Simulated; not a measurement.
**Ru(0001) / 3 layers Re(0001) / Ru(0001): conductance against the span of the density's k-mesh**

Aim: how far does the span of the density's k-mesh move the conductance of Ru(0001) / 3 layers Re(0001) / Ru(0001), and what does each rung cost?

Method: plane-wave DFT, PBE, PAW files; ballistic transport by layer matching (Landauer), zero bias.

## 1. The starting structure

The cell holds 12 atoms: 9 Ru and 3 Re. Its edges and angles: a = 2.706 Å, b = 2.706 Å, c = 26.230 Å, α = 90.0°, β = 90.0°, γ = 120.0°. It derives from Ru and Re. Regions: lead, 9 atoms (9 Ru); films, 3 atoms (3 Re). The structure is stacked along c, and the current runs across the ab planes.

Coordinates:

```cif
data_structure
_symmetry_space_group_name_H-M 'P 1'
_symmetry_Int_Tables_number 1
_cell_length_a 2.7058
_cell_length_b 2.7058
_cell_length_c 26.2305
_cell_angle_alpha 90.000
_cell_angle_beta 90.000
_cell_angle_gamma 120.000
_cell_volume 166.31
loop_
_atom_site_label
_atom_site_type_symbol
_atom_site_fract_x
_atom_site_fract_y
_atom_site_fract_z
_atom_site_occupancy
Ru1 Ru 0.33333 0.66667 0.04081 1
Ru2 Ru 0.66667 0.33333 0.12243 1
Ru3 Ru 0.33333 0.66667 0.20405 1
Ru4 Ru 0.66667 0.33333 0.28567 1
Re5 Re 0.33333 0.66667 0.37072 1
Re6 Re 0.66667 0.33333 0.45919 1
Re7 Re 0.33333 0.66667 0.54766 1
Ru8 Ru 0.66667 0.33333 0.63271 1
Ru9 Ru 0.33333 0.66667 0.71433 1
Ru10 Ru 0.66667 0.33333 0.79595 1
Ru11 Ru 0.33333 0.66667 0.87757 1
Ru12 Ru 0.66667 0.33333 0.95919 1
```

## 2. Rung 1

This rung of a ladder sets the span of the density's k-mesh to 8 Å, coarser than advised. Energies from -0.27 to 0.27 eV in steps of 0.036 eV cover the slope of the Fermi function at 300 K, so the program can form a conductance.

input.yaml reads:

```yaml
crystal:
  lattice:
    - [2.7058, 0.0, 0.0]
    - [-1.3529, 2.3432915376, 0.0]
    - [0.0, 0.0, 26.2304745816]
  atoms:
    - { symbol: Ru, position: [0.3333333333, 0.6666666667, 0.0408103558] }
    - { symbol: Ru, position: [0.6666666667, 0.3333333333, 0.1224310673] }
    - { symbol: Ru, position: [0.3333333333, 0.6666666667, 0.2040517789] }
    - { symbol: Ru, position: [0.6666666667, 0.3333333333, 0.2856724905] }
    - { symbol: Re, position: [0.3333333333, 0.6666666667, 0.3707184456] }
    - { symbol: Re, position: [0.6666666667, 0.3333333333, 0.4591896442] }
    - { symbol: Re, position: [0.3333333333, 0.6666666667, 0.5476608429] }
    - { symbol: Ru, position: [0.6666666667, 0.3333333333, 0.632706798] }
    - { symbol: Ru, position: [0.3333333333, 0.6666666667, 0.7143275095] }
    - { symbol: Ru, position: [0.6666666667, 0.3333333333, 0.7959482211] }
    - { symbol: Ru, position: [0.3333333333, 0.6666666667, 0.8775689327] }
    - { symbol: Ru, position: [0.6666666667, 0.3333333333, 0.9591896442] }
kpoints:
  mp_grid: { grid: [4, 4, 1] }
hamiltonian:
  xc: pbe
scf:
  occupations: { method: fermi_dirac, width: 0.1 }
output:
  transmission:
    leads: [[0, 2]]
    kmesh: [20, 20]
    e_range: [-0.27, 0.27]
    de: 0.036
```

On the command line:

```sh
dft run input.yaml --threads 4 --pin off --max-ram 8192MiB --backend cpu --events-out ev --progress --plain --runs-dir out
```

Numbers of over 12 decimals in the logs are rounded to 6 here.

The program printed:

```text
Engine: dft, aarch64-unknown-linux-gnu
Pseudopotentials: kind: paw
Pseudopotential: Ru, paw, valence charge 16, recommended cutoff 420 eV (normal), Ru.paw
Pseudopotential: Re, paw, valence charge 15, recommended cutoff 420 eV (normal), Re.paw
Functional definition: PBE
  parameter kappa = 0.804
  parameter beta = 0.066725
  exchange = pbe_x(kappa = kappa, mu = beta*pi^2/3)
  correlation = pbe_c(beta = beta)
Crystal: 12 atoms, lattice volume = 166.314 Å³
Basis set: ecut = 420 eV, 3309 PW (Γ)
Bands: 114, of which v1, the nominal top of the filled ones, is band 95 counted from 1 (94 counted from 0)
Symmetry: 12 space group operations
Space group: P-6m2 (ITA 187), of the structure as read, at distance tolerance 5.5e-5 Å
k-points: 4 of 16 (time reversal used)
Non-local potential: Ru, projectors of the file, l = 0: 3, l = 1: 2, l = 2: 2, l = 3: 1
Non-local potential: Re, projectors of the file, l = 0: 3, l = 1: 2, l = 2: 2, l = 3: 1
PAW form: soft (Blöchl's): semilocal exchange-correlation on the pseudo side does not see the compensation charge
PAW one-centre angular grid: Ru, 590 points (default); XC on 64 Gauss nodes
PAW one-centre angular grid: Re, 590 points (default); XC on 64 Gauss nodes
Initial density: superposition of atomic densities (neutral atoms: chi_scale 0, normalization atom), corrected by the library's trained network
Initial wavefunctions: pseudopotential atomic-orbital guess
Functional: x = pbe(κ = 0.804, μ = 0.219515), c = pbe(β = 0.066725)
SCF iter   1: F=—  HF=-85512.972699 eV  |F-HF|=—  |Δ(HF+E_count)|=         —  Δρ=1.60e-2  dr2=5.59e0  ethr=1.77e-3  ⟨swp⟩=5.0  Hψ=1367  notcnv=0
preconditioner: auto → Kerker (q_TF=auto, 2.787 Å⁻¹)  [metal: Δε(μ)=0.170 eV  Ē_g=5.209 eV  σ=0.100 eV  W_gap=0.36  n_scr=64 (ndim 8)  ℏωp=27.8 eV  f_vac=0.000  D(μ)=13.55/eV (n_scr^D=170)]
SCF iter   2: F=—  HF=-85512.933041 eV  |F-HF|=—  |Δ(HF+E_count)|=   3.97e-2  Δρ=8.31e-3  dr2=2.28e0  ethr=1.77e-3  ⟨swp⟩=1.0  Hψ=528  notcnv=0
SCF iter   3: F=—  HF=-85512.911922 eV  |F-HF|=—  |Δ(HF+E_count)|=   2.11e-2  Δρ=1.33e-3  dr2=3.27e-2  ethr=1.20e-3  ⟨swp⟩=1.0  Hψ=452  notcnv=0
SCF iter   4: F=—  HF=-85512.911376 eV  |F-HF|=—  |Δ(HF+E_count)|=   5.46e-4  Δρ=2.81e-4  dr2=2.60e-3  ethr=1.73e-5  ⟨swp⟩=1.0  Hψ=452  notcnv=0  defer=1
SCF iter   5: F=—  HF=-85512.911368 eV  |F-HF|=—  |Δ(HF+E_count)|=   7.69e-6  Δρ=8.68e-5  dr2=7.01e-5  ethr=1.38e-6  ⟨swp⟩=1.0  Hψ=452  notcnv=0  defer=1
SCF iter   6: F=—  HF=-85512.911348 eV  |F-HF|=—  |Δ(HF+E_count)|=   2.01e-5  Δρ=3.02e-5  dr2=4.80e-6  ethr=3.71e-8  ⟨swp⟩=2.0  Hψ=488  notcnv=0  defer=1
SCF iter   7: F=—  HF=-85512.911348 eV  |F-HF|=—  |Δ(HF+E_count)|=   2.18e-7  Δρ=6.28e-6  dr2=2.16e-7  ethr=2.54e-9  ⟨swp⟩=1.8  Hψ=456  notcnv=0  defer=1
SCF iter   8: F=-85512.911348 eV  HF=-85512.911348 eV  |F-HF|=7.62e-8  |Δ(HF+E_count)|=   1.35e-8  Δρ=1.74e-6  dr2=7.89e-8  ethr=5.29e-11  ⟨swp⟩=4.0  Hψ=907  notcnv=0
SCF 1 converged in 8 iterations: F = -85512.911348 eV  dr2 = 7.89e-8
  greatest PAW one-centre occupation: 1.000 electrons in one spin orbital (limit 2), on the Re atom at site 6 (counted from 0), in its partial waves of l = 0
transmission: 212 of 2112 steps passed
transmission: 423 of 2112 steps passed
[...]
transmission: 2112 of 2112 steps passed
SCF converged after 8 iterations
Free energy (F): -85512.911348 eV
Harris-Foulkes:  -85512.911348 eV  (|F-HF|=7.62e-8)
Internal energy: -85512.472416 eV  (E = F + TS)
E sigma→0 (E₀):  -85512.691882 eV
Entropy (-TS):   -0.438932 eV (-36.578 meV/atom)
Fermi energy:    23.638820 eV
--- Per-component energies (eV) ---
  E_band       = -680.909078
  E_kinetic    = 6258.535557
  E_local      = -15268.610534  (includes V_loc(G=0)·N_el)
  E_nonlocal   = 3234.686176
  E_hartree    = 5295.424519
  E_xc         = -2929.712421
  E_vxc        = -3069.110474  (∫ρ·V_xc dr)
  E_paw        = -57124.616055  (= ΣΔE_a)
  E_vpaw       = -2427.270385  (= ΣTr[D̂ρ^β])
  E_aug_tail   = -0.001977  (compensation charges beyond the density's cutoff)
  E_ewald      = -24978.177681
  E_smearing   = -0.438932  (= −TS)
  E_closure    = 0.000000  (closes the sum)
  Σ components = -85512.911348   (vs F -85512.911348, Δ=0.00e0)
--- Band table (eV) ---
  k-point 0: bands = [... 91 lower, 22.3560, 22.3560, 22.4917, 22.4917, 22.8569, 22.8569, 23.2315, 23.2315, ... 15 higher]
  k-point 1: bands = [... 91 lower, 22.9776, 23.0493, 23.0699, 23.1992, 23.3061, 23.4354, 23.4986, 23.5403, ... 15 higher]
  k-point 2: bands = [... 91 lower, 25.2291, 25.2389, 25.4234, 25.4497, 25.4743, 25.4834, 25.4982, 25.5153, ... 15 higher]
  k-point 3: bands = [... 91 lower, 23.5001, 23.5715, 23.8768, 24.0221, 24.2949, 24.7907, 24.8207, 24.9756, ... 15 higher]
--- Transmission ---
  basis      : 55 plane waves across, 48 finite elements along
  points     : 44, standing for a mesh of 20 x 20
  filling    : by the input's occupations and mesh, since the crystals that have channels conduct as metals do. If one of these is a semiconductor, that mesh has misplaced its level
  energies   : 16 from -0.270000 to 0.270000 eV about the Fermi level, 0.036000 eV apart; the leads are filled to 0.000000 eV, and channels, transmission and decay are at 0.018000 eV
  crystal 0  : Ru2, at the sites [0, 2], period 4.2819 Å, over 19.27 Å; its Hamiltonian steps by up to 32.8 meV: too much for a lead, lay more layers or, if its atoms are ordered, name the step of that order
    offset         : up to 0.0000 Å between an atom of the period and one for which it stands
    filled         : 194.4 meV under the level at which it is neutral
    channels       : 1.290000e0 a spin
    conductance    : 1.6454e15 S/m² at 300 K; may be off by some 0.0 % by where its bands' edges are placed, 7.4 % from the k-mesh, 0.7 % from the distance to neutral
    slowest decay  : 0.0002 /Å at (0.4000, 0.1000)
  junction   : crystal 0 to crystal 0, -0.70 to 21.25 Å
    transmission   : 8.528697e-1 a spin
    conductance    : 1.0810e15 S/m² at 300 K (1.0597e15 on every other point, 1.0814e15 on every other energy)
    error estimate : 0.0 % from the energy spacing and 3.1 % from band edges of the leads and from resonances (wavevectors taken as independent; lower de), 8.1 % from the k-mesh, 13.6 % from the steps of its leads' Hamiltonians or their offsets (lay more layers), 1.6 % from the distance to neutral
    resistance     : 3.1748e-4 Ω µm² beyond half of each lead's own
```

Elapsed: 39 s, on 4 threads of Arm Neoverse V2, shared host; peak memory 0.55 GiB; 94 s of CPU time.

The column dr2 measures how far the density is from self-consistency, as an energy; F and HF (Harris–Foulkes) agree once it is small.

The run finished; it serves as a test, and its numbers are not taken as the result.

## 3. Rung 2

This rung of a ladder sets the span of the density's k-mesh to 12 Å, coarser than advised.

Changes to input.yaml since step 2:

```diff
@@ -19,3 +19,3 @@
 kpoints:
-  mp_grid: { grid: [4, 4, 1] }
+  mp_grid: { grid: [6, 6, 1] }
 hamiltonian:
```

The program printed:

```text
[...]
Crystal: 12 atoms, lattice volume = 166.314 Å³
Basis set: ecut = 420 eV, 3309 PW (Γ)
Bands: 114, of which v1, the nominal top of the filled ones, is band 95 counted from 1 (94 counted from 0)
Symmetry: 12 space group operations
[...]
k-points: 7 of 36 (time reversal used)
[...]
SCF iter   1: F=—  HF=-85512.744383 eV  |F-HF|=—  |Δ(HF+E_count)|=         —  Δρ=2.20e-2  dr2=4.20e1  ethr=1.77e-3  ⟨swp⟩=5.0  Hψ=2434  notcnv=0  defer=2
[...]
SCF iter  10: F=-85512.423330 eV  HF=-85512.423330 eV  |F-HF|=6.21e-9  |Δ(HF+E_count)|=   1.14e-8  Δρ=7.76e-7  dr2=6.41e-9  ethr=5.29e-11  ⟨swp⟩=4.1  Hψ=1077  notcnv=0
SCF 1 converged in 10 iterations: F = -85512.423330 eV  dr2 = 6.41e-9
[...]
transmission: 212 of 2112 steps passed
transmission: 423 of 2112 steps passed
[...]
transmission: 2112 of 2112 steps passed
SCF converged after 10 iterations
Free energy (F): -85512.423330 eV
[...]
Internal energy: -85512.052211 eV  (E = F + TS)
E sigma→0 (E₀):  -85512.237771 eV
Entropy (-TS):   -0.371119 eV (-30.927 meV/atom)
Fermi energy:    23.744271 eV
[...]
--- Band table (eV; the first three rows and the last of 7) ---
  k-point 0: bands = [... 91 lower, 22.3918, 22.3918, 22.6200, 22.6200, 22.7924, 22.7924, 23.1684, 23.1684, ... 15 higher]
  k-point 1: bands = [... 91 lower, 22.2417, 22.2820, 22.4879, 22.5582, 22.5899, 22.8172, 23.0063, 23.0545, ... 15 higher]
  k-point 2: bands = [... 91 lower, 23.6865, 23.7034, 23.8268, 23.9470, 24.1178, 24.1765, 24.2213, 24.2375, ... 15 higher]
  k-point 6: bands = [... 91 lower, 23.5693, 23.6116, 24.6435, 24.6441, 24.6712, 24.6974, 24.7330, 24.7337, ... 15 higher]
--- Transmission ---
  basis      : 55 plane waves across, 48 finite elements along
  points     : 44, standing for a mesh of 20 x 20
[...]
filled         : 104.3 meV over the level at which it is neutral
    channels       : 1.440000e0 a spin
[...]
slowest decay  : 0.0539 /Å at (0.3000, 0.1500)
  junction   : crystal 0 to crystal 0, -0.70 to 21.25 Å
    transmission   : 8.168307e-1 a spin
[...]
resistance     : 4.3088e-4 Ω µm² beyond half of each lead's own
```

The job ended after 40 s (4 threads; peak memory 0.67 GiB).

The run finished; it serves as a test, and its numbers are not taken as the result.

## 4. Rung 3

This rung of a ladder sets the span of the density's k-mesh to 18 Å.

Changes to input.yaml since step 3:

```diff
@@ -19,3 +19,3 @@
 kpoints:
-  mp_grid: { grid: [6, 6, 1] }
+  mp_grid: { grid: [8, 8, 1] }
 hamiltonian:
```

The program printed:

```text
[...]
Crystal: 12 atoms, lattice volume = 166.314 Å³
Basis set: ecut = 420 eV, 3309 PW (Γ)
Bands: 114, of which v1, the nominal top of the filled ones, is band 95 counted from 1 (94 counted from 0)
Symmetry: 12 space group operations
[...]
k-points: 10 of 64 (time reversal used)
[...]
SCF iter   1: F=—  HF=-85512.640602 eV  |F-HF|=—  |Δ(HF+E_count)|=         —  Δρ=1.44e-2  dr2=1.55e1  ethr=1.77e-3  ⟨swp⟩=5.0  Hψ=3486  notcnv=0  defer=1
[...]
SCF iter   9: F=-85512.548699 eV  HF=-85512.548699 eV  |F-HF|=7.74e-9  |Δ(HF+E_count)|=   2.75e-9  Δρ=5.58e-7  dr2=8.03e-9  ethr=5.29e-11  ⟨swp⟩=1.7  Hψ=1413  notcnv=0
the search or the solves at the SCF's close seem to have found levels that the self-consistency loop had missed (the run counts 1). By its estimate they hold 1.05e-11 electrons. The energies and the density leave them out; if the run goes on with those levels, later outputs use occupations computed again with them
SCF 1 converged in 9 iterations: F = -85512.548699 eV  dr2 = 8.03e-9
[...]
transmission: 212 of 2112 steps passed
transmission: 423 of 2112 steps passed
[...]
transmission: 2112 of 2112 steps passed
SCF converged after 9 iterations
Free energy (F): -85512.548699 eV
[...]
Internal energy: -85512.228529 eV  (E = F + TS)
E sigma→0 (E₀):  -85512.388614 eV
Entropy (-TS):   -0.320169 eV (-26.681 meV/atom)
Fermi energy:    23.668011 eV
[...]
--- Band table (eV; the first three rows and the last of 10) ---
  k-point 0: bands = [... 91 lower, 22.4381, 22.4381, 22.4536, 22.4536, 22.8250, 22.8250, 23.1982, 23.1982, ... 15 higher]
  k-point 1: bands = [... 91 lower, 22.1690, 22.2791, 22.3398, 22.5342, 22.5754, 22.7266, 22.8892, 22.9954, ... 15 higher]
  k-point 2: bands = [... 91 lower, 22.8679, 22.9542, 22.9895, 23.1448, 23.2357, 23.3128, 23.4617, 23.5279, ... 15 higher]
  k-point 9: bands = [... 91 lower, 23.6490, 23.6780, 24.5870, 24.6485, 24.7263, 24.7678, 24.8052, 24.9301, ... 15 higher]
--- Transmission ---
  basis      : 55 plane waves across, 48 finite elements along
  points     : 44, standing for a mesh of 20 x 20
[...]
filled         : 78.4 meV under the level at which it is neutral
    channels       : 1.290000e0 a spin
[...]
slowest decay  : 0.0434 /Å at (0.3000, 0.0000)
  junction   : crystal 0 to crystal 0, -0.70 to 21.25 Å
    transmission   : 8.480802e-1 a spin
[...]
resistance     : 3.3278e-4 Ω µm² beyond half of each lead's own
```

The job ended after 43 s (4 threads; peak memory 0.69 GiB; 1.8 min of CPU time).

Numbers from this step:

```
free energy                                                                : -85512.5487 eV
energy at zero smearing                                                    : -85512.3886 eV
Fermi energy                                                               : 23.67 eV
cell area                                                                  : 6.340 Å²
step of the lead's potential                                               : 13.5 meV
ballistic conductance of the lead                                          : 1.59e15 S/m²
estimated errors of the lead's conductance                                 : 0, 8, 5.4 % (band edges, k-mesh, distance from neutral)
lead conductance per cell                                                  : 1.300 G₀
conductance of the junction                                                : 1.04e15 S/m²
junction conductance per cell                                              : 0.8507 G₀
estimated errors of the junction's conductance                             : 0.7, 0, 8.9, 3.6, 1.1 % (energy step, band edges, k-mesh, leads' steps, distance from neutral)
area resistance that the stack adds (contact term taken off, spin by spin) : 0.3328 fΩ m²
```

Per spin. Table of transmission, zone mean by energy, zero at the Fermi level:

```
energy (eV)  transmission, zone mean
     -0.270                     1.04
     -0.234                     1.00
     -0.198                    0.956
     -0.162                    0.904
     -0.126                    0.848
     -0.090                    0.852
     -0.054                    0.849
     -0.018                    0.850
      0.018                    0.848
      0.054                    0.853
      0.090                    0.856
      0.126                    0.877
      0.162                    0.859
      0.198                    0.834
      0.234                    0.854
      0.270                    0.827
```

The lead's potential steps by 14 meV from period to period, small in itself. The program estimates the junction's conductance to 8.9 % from the k-mesh, 1.1 % from the leads' distance from neutral and 3.6 % from their steps.

## 5. Rung 4

This rung of a ladder sets the span of the density's k-mesh to 27 Å.

Changes to input.yaml since step 4:

```diff
@@ -19,3 +19,3 @@
 kpoints:
-  mp_grid: { grid: [8, 8, 1] }
+  mp_grid: { grid: [12, 12, 1] }
 hamiltonian:
```

The program printed:

```text
[...]
Crystal: 12 atoms, lattice volume = 166.314 Å³
Basis set: ecut = 420 eV, 3309 PW (Γ)
Bands: 114, of which v1, the nominal top of the filled ones, is band 95 counted from 1 (94 counted from 0)
Symmetry: 12 space group operations
[...]
k-points: 19 of 144 (time reversal used)
[...]
--- Transmission ---
  basis      : 55 plane waves across, 48 finite elements along
  points     : 44, standing for a mesh of 20 x 20
[...]
filled         : 11.5 meV under the level at which it is neutral
    channels       : 1.350000e0 a spin
[...]
slowest decay  : 0.0950 /Å at (0.2500, 0.2000)
  junction   : crystal 0 to crystal 0, -0.70 to 21.25 Å
    transmission   : 8.479242e-1 a spin
[...]
resistance     : 3.5439e-4 Ω µm² beyond half of each lead's own
[key lines of the parts left out:]
SCF converged after 9 iterations
Free energy (F): -85512.529599 eV
Fermi energy:    23.706982 eV
```

It took 45 s on 4 threads; peak memory 0.79 GiB.

This step gave:

* free energy: -85512.5296 eV
* energy at zero smearing: -85512.3593 eV
* Fermi energy: 23.71 eV
* step of the lead's potential: 11.8 meV
* ballistic conductance of the lead: 1.66e15 S/m²
* estimated errors of the lead's conductance: 0, 8.3, 1.3 % (band edges, k-mesh, distance from neutral)
* lead conductance per cell: 1.355 G₀
* junction conductance per cell: 0.8539 G₀
* estimated errors of the junction's conductance: 0, 0.2, 8.3, 5.3, 0.1 % (energy step, band edges, k-mesh, leads' steps, distance from neutral)
* area resistance that the stack adds (contact term taken off, spin by spin): 0.3544 fΩ m²

Per spin. The transmission, zone mean by energy, zero at the Fermi level:

```
energy (eV)  transmission, zone mean
     -0.270                     1.00
     -0.234                    0.959
     -0.198                    0.894
     -0.162                    0.843
     -0.126                    0.847
     -0.090                    0.856
     -0.054                    0.858
     -0.018                    0.849
      0.018                    0.848
      0.054                    0.863
      0.090                    0.855
      0.126                    0.822
      0.162                    0.820
      0.198                    0.811
      0.234                    0.787
      0.270                    0.755
```

The conductance of the junction is 1.0e15 S/m², 0.38 % over the 1.0e15 S/m² of the last finished run, within the error estimates, leads' steps apart, of 8.9 and 8.3 %.

(Continued in part 2 of 2.)

[Logs are printed without paths, hosts, clocks, repeated set-up lines and the standing remarks that a program may print on its own settings, such as how far it seeks lower states.]

[Hosts, paths, dates, database ids (printed as entryN), source tags and the programs' standing remarks are cut or masked in the printed files.]
